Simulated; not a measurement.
## Rb3N (model cell, started as BiF3 type), mode at Γ of 85.4i cm⁻¹, pattern of space group no. 44: energy from the parent against largest atomic shift, fitted and tested on a withheld row

System: Rb3N (model cell, started as BiF3 type), mode at Γ of 85.4i cm⁻¹, pattern of space group no. 44, 1 N and 3 Rb in the cell. Cell as run: a = 5.352, b = 5.352, c = 5.352 Å, angles 60.0, 60.0, 60.0°, 4 atoms. From the study “What Rb3N (model cell, started as BiF3 type) distorts into”.

Method: DFT PBEsol, scalar-relativistic, plane waves, PAW. Settings shared by all rows: cutoff 420 eV, 8×8×8 k-mesh, Methfessel-Paxton occupations, smearing width 0.15 eV. Each path keeps the symmetry of its pattern, so a lower phase may lie along a pattern not tried. The volume moved by more than a tenth on the k mesh of the start, so the energy gain is rough. A phonon run warned that its eigensolver left some bands unconverged in a pass. The starting cell was built on a prototype and not taken from a measurement, so the phase need not exist.

The table, with one value held back:

```csv
largest atomic shift (Å),energy from the parent (meV/atom)
0,0.000
0.04,-0.083
0.08,-0.330
0.14,-0.986
0.22,-2.311
0.32,-4.391
0.45,?
0.6,-7.382
```

**Question.** What energy from the parent should the row at largest atomic shift = 0.45 Å hold? Fit a suitable law to the other rows.

**Law.** Measured from the parent, where it is zero, the energy is expanded in even powers of the amplitude, as for a mode whose two signs are alike. In symbols, E = c2 u² + c4 u⁴ + c6 u⁶, with energy from the parent in meV/atom.

**Fit.** Least squares on 6 rows gives c2 = -52.1356, c4 = 91.3645 and c6 = -9.73102.

```csv
largest atomic shift (Å),computed,fit,computed − fit
0.04,-0.083,-0.0832,0.0002
0.08,-0.330,-0.3299,-0.0001
0.14,-0.986,-0.9868,0.0008
0.22,-2.311,-2.3104,-0.0006
0.32,-4.391,-4.3911,0.0001
0.6,-7.382,-7.3820,0.0000
```

The quadratic term is negative, so the parent is unstable along this mode; the fit's minimum lies at u = 0.547 Å, 7.68 meV/atom down.

**Prediction.** At largest atomic shift = 0.45 Å the law predicts -6.8917 meV/atom. The computed value is -6.886 meV/atom, 0.0057 above the prediction (0.1 % of it). The row lies between fitted rows, so this is an interpolation. The miss is 14 times the rms residual of the fit, 0.0004.

Wall times in the study that this comes from, which may hold more runs than are used here (PBEsol, Rb3N, cutoff 420 eV), all on 4 threads of Intel Xeon 6975P-C (Granite Rapids), shared host:

| run | atoms | k-mesh | q-mesh | runs | wall time |
| --- | --- | --- | --- | --- | --- |
| SCF | 4 | 4×4×4 | – | 1 | 0.34 s |
| cell relaxation | 4 | 6×6×6 | – | 1 | 2.6 s |
| cell relaxation | 4 | 8×8×8 | – | 5 | 2.1 s to 3.8 min each |
| DFPT phonons | 4 | 8×8×8 | 2×2×2 | 1 | 50 s |
| SCF | 8 | 6×6×4 | – | 24 | 2 to 5.7 s each |
| cell relaxation | 8 | 6×6×4 | – | 3 | 2.9 to 4.3 min each |
| DFPT phonons | 8 | 6×6×4 | – | 3 | 2.1 to 4.6 min each |
| SCF | 4 | 8×8×8 | – | 25 | 0.61 to 4.2 s each |
| DFPT phonons | 4 | 8×8×8 | – | 2 | 44 to 99 s each |

[Logs are printed without paths, hosts, clocks, repeated set-up lines and the standing remarks that a program may print on its own settings, such as how far it seeks lower states.]

[Hosts, paths, dates, database ids (printed as entryN), source tags and the programs' standing remarks are cut or masked in the printed files.]
